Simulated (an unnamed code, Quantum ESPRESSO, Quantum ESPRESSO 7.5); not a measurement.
# Complex bands of LiBr, rock salt type, lattice constant set to 5.73 Å

How good a tunnel barrier is LiBr, rock salt type, lattice constant set to 5.73 Å?

Calculated with Quantum ESPRESSO 7.5; plane-wave DFT, PBE, PseudoDojo norm-conserving pseudopotentials (cross-check by the unnamed code with PAW datasets).

Most raw output is cut from this account.

The structure was built from a prototype and need not be the compound's stable phase.

### 1. The starting structure

It takes space group Fm-3m (No. 225, cubic). The conventional cell has a = 5.730 Å, b = 5.730 Å, c = 5.730 Å, α = 90.00°, β = 90.00°, γ = 90.00°. Nearest to Li lie 6 Br at 2.87 Å. Nearest to Br lie 6 Li at 2.87 Å. Farther neighbours and most contacts between anions are not listed.

### 2. Self-consistent run

pwcond needs a cell whose third axis lies along the current and stands perpendicular to the other two.

File scf.in:

```
&control
  prefix = 'scf'
  outdir = './out'
  pseudo_dir = './pseudo'
  calculation = 'scf'
  tprnfor = .true.
/
&system
  ibrav = 0
  nat = 4
  ntyp = 2
  ecutwfc = 66
  ecutrho = 264
  occupations = 'fixed'
  nbnd = 14
/
&electrons
  conv_thr = 1e-09
  mixing_beta = 0.6
  electron_maxstep = 120
/
ATOMIC_SPECIES
  Li  6.9400  Li.dojo-sr-pbe-0.4.1-standard.upf
  Br  79.9040  Br.dojo-sr-pbe-0.4.1-standard.upf
CELL_PARAMETERS angstrom
  4.05172185619892 0.00000000000000 0.00000000000000
  0.00000000000000 4.05172185619892 0.00000000000000
  0.00000000000000 0.00000000000000 5.73000000000000
ATOMIC_POSITIONS crystal
  Li  0.000000000000 0.000000000000 0.000000000000
  Br  0.500000000000 0.500000000000 0.000000000000
  Li  0.500000000000 0.500000000000 0.500000000000
  Br  0.000000000000 0.000000000000 0.500000000000
K_POINTS automatic
  6 6 6 0 0 0
```

Started as:

```bash
$ OMP_NUM_THREADS=1 mpirun -n 2 pw.x -nk 2 -in scf.in > scf.out
```

Elapsed: 42 s, on 2 MPI ranks of Arm Neoverse N1, shared host; peak memory 0.2 GiB; 77 s of CPU time.

This step gave:

* free energy: -1254.4211 eV
* valence top, on the run's zero: 1.035 eV
* conduction bottom, on the run's zero: 5.494 eV
* gap by band count: 4.458 eV

The run needed 8 iterations to bring the estimated error under 1e-09 Ry.

### 3. Complex band structure

ikind = 0 solves one period of the crystal for all kz, real and complex, at each energy and k across. ewind and epsproj trim the two-dimensional plane-wave basis; nz1 sets the subslabs.

File cbs.in:

```
&inputcond
  outdir = './out'
  prefixl = 'scf'
  band_file = 'cbs'
  ikind = 0
  ewind = 4.0
  epsproj = 1e-05
  nz1 = 7
  energy0 = 6.9
  denergy = -0.23
/
4
  0.00000000 0.00000000 1.00000000
  0.50000000 0.00000000 1.00000000
  0.50000000 0.50000000 1.00000000
  0.25000000 0.00000000 1.00000000
40
```

Started as:

```bash
$ OMP_NUM_THREADS=1 mpirun -n 2 pwcond.x -in cbs.in > cbs.out
```

Elapsed: 5.5 min, on 2 MPI ranks; peak memory 0.13 GiB; 11 min of CPU time.

Numbers from this step:

```
peak of the smallest κ at the zone centre : 0.355 Å⁻¹
energy of the peak at the zone centre     : 2.07 eV
peak of the smallest κ at (1/2, 0)        : 0.405 Å⁻¹
peak of the smallest κ at (1/2, 1/2)      : 0.549 Å⁻¹
peak of the smallest κ at (1/4, 0)        : 0.455 Å⁻¹
```

K across = (0, 0) in the cell's reciprocal vectors; values within 0.0025 1/Å of each other count once, columns are sorted by size at each energy, a dash where no further value was kept. The Im kz of the slowest decaying states by energy, zero at the highest filled level of the SCF mesh:

```
energy (eV)  decay 1 (Å⁻¹)  decay 2 (Å⁻¹)  decay 3 (Å⁻¹)
      -2.07          0.753           1.43           1.59
      -1.84          0.684           1.41           1.57
      -1.38          0.502           1.38           1.53
      -1.15          0.364           1.36           1.51
      -0.92          0.009           1.35           1.49
      -0.46           1.31           1.45           1.64
      -0.23           1.30           1.43           1.62
       0.00          0.024          0.036           1.28
       0.46          0.236          0.419           1.25
       0.69          0.276          0.492           1.24
       0.92          0.305          0.547           1.22
       1.38           0.34          0.626           1.19
       1.61          0.349          0.655           1.18
       1.84          0.354           0.68           1.16
       2.30          0.351          0.719           1.13
       2.53          0.345          0.735           1.11
       2.99           0.32          0.761           1.08
       3.22          0.302          0.772           1.06
       3.45           0.28          0.781          0.928
       3.91          0.216          0.795          0.798
       4.14          0.168          0.738          0.806
       4.37          0.091          0.683          0.814
       4.83          0.571          0.824          0.833
       5.06          0.511          0.785          0.847
       5.29          0.446          0.744          0.874
       5.75          0.281          0.653          0.886
       5.98          0.139          0.603          0.868
       6.21          0.548          0.849           1.27
       6.67          0.415           0.81           1.27
       6.90          0.092          0.328          0.788
```

K across = (0, 0) in the cell's reciprocal vectors. Table of Re kz of states that move upwards by energy, zero at the highest filled level of the SCF mesh:

```
energy (eV)  channel 1 (Å⁻¹)  channel 2 (Å⁻¹)  channel 3 (Å⁻¹)
      -2.07            0.276                -                -
      -1.84            0.376                -                -
      -1.38            0.534                -                -
      -1.15           -0.491                -                -
      -0.92           -0.421                -                -
      -0.46           -0.523           -0.523           -0.274
      -0.23           -0.343           -0.343           -0.186
       0.00                -                -                -
       0.46                -                -                -
       0.69                -                -                -
       0.92                -                -                -
       1.38                -                -                -
       1.61                -                -                -
       1.84                -                -                -
       2.30                -                -                -
       2.53                -                -                -
       2.99                -                -                -
       3.22                -                -                -
       3.45                -                -                -
       3.91                -                -                -
       4.14                -                -                -
       4.37                -                -                -
       4.83            0.191                -                -
       5.06            0.247                -                -
       5.29            0.296                -                -
       5.75            0.383                -                -
       5.98            0.424                -                -
       6.21            0.203            0.466                -
       6.67           -0.501            0.455                -
       6.90                -                -                -
```

K across = (1/2, 0) in the cell's reciprocal vectors; values within 0.0025 1/Å of each other count once, columns are sorted by size at each energy, a dash where no further value was kept. Im kz of the slowest decaying states against energy, zero at the highest filled level of the SCF mesh:

```
energy (eV)  decay 1 (Å⁻¹)  decay 2 (Å⁻¹)  decay 3 (Å⁻¹)
      -2.07           1.17           1.43           2.13
      -1.61          0.108           1.09           1.41
      -1.15          0.988           1.39           2.07
      -0.69          0.835           1.37           2.04
      -0.46          0.699           1.35           2.02
       0.00          0.175          0.653           1.33
       0.46          0.286          0.813           1.31
       0.92          0.344          0.866           1.28
       1.38          0.378          0.886           1.25
       1.84          0.397          0.891           1.23
       2.30          0.404          0.885           1.20
       2.53          0.405          0.879           1.19
       2.99          0.398          0.863           1.16
       3.45          0.382          0.841           1.13
       3.91          0.357          0.814           1.10
       4.37          0.319          0.783           1.07
       4.83          0.262          0.746           1.04
       5.29          0.167          0.704           1.02
       5.52          0.061          0.681           1.01
       5.98          0.629          0.988           1.52
       6.44          0.568          0.986           1.45
       6.90          0.117          0.493           1.04
```

K across = (1/2, 1/2) in the cell's reciprocal vectors; values within 0.0025 1/Å of each other count once, columns are sorted by size at each energy, a dash where no further value was kept. Im kz of the slowest decaying states against energy, zero at the highest filled level of the SCF mesh:

```
energy (eV)  decay 1 (Å⁻¹)  decay 2 (Å⁻¹)  decay 3 (Å⁻¹)
      -2.07           1.38           1.91              -
      -1.84           1.35           1.89              -
      -1.38           1.00           1.01           1.51
      -1.15          0.803          0.809           1.57
      -0.92          0.004          0.092           1.60
      -0.46          0.314          0.778          0.781
      -0.23           0.37          0.808          0.811
       0.00          0.411          0.821           1.66
       0.46          0.469          0.822           1.67
       0.69           0.49          0.816           1.68
       0.92          0.506          0.807           1.68
       1.38           0.53          0.784           1.65
       1.61          0.538           0.77           1.63
       1.84          0.543          0.754           1.61
       2.30          0.549           0.72           1.57
       2.53          0.549          0.701           1.55
       2.99          0.545          0.659           1.51
       3.22          0.541          0.637           1.49
       3.45          0.535          0.613           1.47
       3.91           0.52           0.56           1.43
       4.14           0.51          0.531           1.40
       4.37          0.499           1.38              -
       4.83          0.429          0.472           1.33
       5.06          0.388          0.456           1.31
       5.29          0.341          0.438           1.29
       5.75          0.217          0.395           1.24
       5.98          0.107           0.11           0.37
       6.21           0.34           1.18           1.52
       6.67          0.265           1.13           1.50
       6.90          0.212            1.1           1.49
```

K across = (1/4, 0) in the cell's reciprocal vectors; values within 0.0025 1/Å of each other count once, columns are sorted by size at each energy, a dash where no further value was kept. Table of Im kz of the slowest decaying states by energy, zero at the highest filled level of the SCF mesh:

```
energy (eV)  decay 1 (Å⁻¹)  decay 2 (Å⁻¹)  decay 3 (Å⁻¹)
      -2.07          0.864           1.44           1.54
      -1.84          0.153          0.803           1.42
      -1.38          0.651           1.40           1.47
      -1.15          0.547           1.39           1.45
      -0.92          0.053            0.4           1.38
      -0.46          0.107           1.35           1.37
      -0.23           1.34           1.34           1.62
       0.00          0.077          0.145           1.32
       0.46            0.3          0.511           1.25
       0.69          0.341          0.603           1.22
       0.92          0.372          0.677           1.19
       1.38          0.414          0.806           1.09
       1.61          0.429          0.888           1.02
       1.84          0.439          0.954           1.22
       2.30          0.452          0.949           1.19
       2.53          0.454          0.943           1.17
       2.99          0.452          0.929           1.14
       3.22          0.448          0.919           1.12
       3.45          0.441          0.909           1.11
       3.91           0.42          0.885           1.08
       4.14          0.405          0.871           1.07
       4.37          0.387          0.857           1.00
       4.83          0.336          0.812          0.825
       5.06          0.299           0.74          0.807
       5.29          0.247          0.671          0.789
       5.75          0.246          0.528          0.748
       5.98          0.304          0.446          0.726
       6.21          0.333          0.347          0.702
       6.67          0.359          0.651          0.874
       6.90          0.132          0.363          0.622
```

### 4. Complex bands with pwcond.x, with epsproj = 0.01

How much does a setting matter? One run is repeated with a change.

cbs.w.in is the input of step 3 with these lines changed:

```diff
@@ -3,6 +3,6 @@
   prefixl = 'scf'
-  band_file = 'cbs'
+  band_file = 'cbs.w'
   ikind = 0
   ewind = 4.0
-  epsproj = 1e-05
+  epsproj = 0.01
   nz1 = 7
```

Started as:

```bash
$ OMP_NUM_THREADS=1 mpirun -n 2 pwcond.x -in cbs.w.in > cbs.w.out
```

Elapsed: 3.5 min, on 2 MPI ranks; peak memory 0.11 GiB.

The changed values were drawn from a wide range, not chosen for quality; the comparison shows what they did here together.

Beside the run it was changed from:

```
                                       quantity  this run  unchanged run  difference
peak of the smallest κ at the zone centre (Å⁻¹)     0.365          0.355       0.010
       peak of the smallest κ at (1/2, 0) (Å⁻¹)     0.395          0.405      -0.010
     peak of the smallest κ at (1/2, 1/2) (Å⁻¹)     0.545          0.549     -0.0040
                                  wall time (s)       212            331
```

The physical values in this table move by up to 2.8 %.

### 5. Complex band structure, with nenergy = 0

Another try, with an input changed as a hurried user might.

cbs.bad.in is the input of step 3 with these lines changed:

```diff
@@ -3,3 +3,3 @@
   prefixl = 'scf'
-  band_file = 'cbs'
+  band_file = 'cbs.bad'
   ikind = 0
@@ -16,2 +16,2 @@
   0.25000000 0.00000000 1.00000000
-40
+0
```

Started as:

```bash
$ OMP_NUM_THREADS=1 mpirun -n 2 pwcond.x -in cbs.bad.in > cbs.bad.out
```

Elapsed: 36 s, on 2 MPI ranks; peak memory 0.1 GiB; 22 s of CPU time.

The run finished, but its numbers are not taken as the system's. The fault: no energies.

(Continued in part 2 of 2.)

[Logs are printed without paths, hosts, clocks, repeated set-up lines and the standing remarks that a program may print on its own settings, such as how far it seeks lower states.]

[Hosts, paths, dates, database ids (printed as entryN), source tags and the programs' standing remarks are cut or masked in the printed files.]

[Maps of the electrostatic potential energy from the unnamed code leave out the sawtooth potential of an applied field or a dipole correction, so their vacuum need not be flat; planar profiles and work functions include it.]
